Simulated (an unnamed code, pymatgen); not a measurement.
# An unknown phase: cell and symmetry from its lines

Radiation: Mo Kα (mean) X-rays, λ = 0.71073 Å. One phase. It contains Mn and Ti.

Calculated pattern (pymatgen): kinematic powder X-ray diffraction, neutral independent atoms without anomalous dispersion, Lorentz-polarisation factor of an unpolarised beam without monochromator, no thermal factor. Listed are lines of intensity 2 or more between 1° and 60°.

2θ in degrees (relative intensity): 20.383 (100), 28.982 (16), 35.692 (31), 41.449 (8.7), 46.612 (11), 51.368 (2.4), 55.826 (11)

Find the lattice, the cell and the symmetry.

Take 1/d² = (2 sin θ/λ)² for each line. The values are whole multiples N of one number, 0.030988 Å⁻², so the metric is cubic with N = h² + k² + l².

```
2θ (°)  1/d² (Å⁻²)   N  hkl  a = d√N (Å)
20.383     0.24791   8  220       5.6806
28.982     0.49582  16  400       5.6807
35.692     0.74370  24  422       5.6808
41.449     0.99163  32  440       5.6807
46.612     1.23952  40  620       5.6807
51.368     1.48745  48  444       5.6807
55.826     1.73534  56  642       5.6807
```

Cell: a = 5.6807 Å; volume 183.3 Å³.

A caution: the listed lines alone also index on a primitive cell 4 times smaller. The lines that need the cell above are too weak to be listed or lie outside the range, so it follows only from the chemistry or from better data.

In the true cell: All indices obey h, k, l all odd or all even, so the lattice is face-centred (F). The space group sets no further condition on zones or rows. Absences alone leave F23, Fm-3, F432, F-43m and Fm-3m; intensities must choose among them. The listed lines don't settle it: they also obey conditions that the true group lacks (for one, 0kl: k+l=4n; hhl: l=2n), since the lines that break them are weak, overlapped or out of range. Groups such as Fd-3c, F-43c, Fm-3c, Fd-3, Fd-3m, F4_132, Ia-3d and I-43d, each with conditions of its own, can't be excluded from this list.

The lines alone don't give the cell's content. In the model, 4 formula units of TiMn3 fill the cell, 11.5 Å³ a site, density 7.71 g/cm³.

The structure behind the pattern is TiMn3 in Fm-3m (no. 225):

| site | atom | x | y | z |
| --- | --- | --- | --- | --- |
| 8c | Mn | 1/4 | 1/4 | 3/4 |
| 4b | Mn | 1/2 | 0 | 0 |
| 4a | Ti | 0 | 0 | 0 |

A made-up structure: cell and coordinates come from a PBEsol relaxation of a made-up starting structure.

Wall times of the underlying runs (TiMn3), all on 4 threads of AMD EPYC 9R14 (Zen 4), shared host:

| program | run | level | atoms | k-mesh | cutoff | wall time |
| --- | --- | --- | --- | --- | --- | --- |
| pymatgen | X-ray powder pattern | – | – | – | – | 1.2 s |
| unnamed code | cell relaxation | PBEsol, spin-polarised | 4 | 8×8×8 | 420 eV | 12 s |

[Logs are printed without paths, hosts, clocks, repeated set-up lines and the standing remarks that a program may print on its own settings, such as how far it seeks lower states.]

[A formula made up here can match a known compound.]
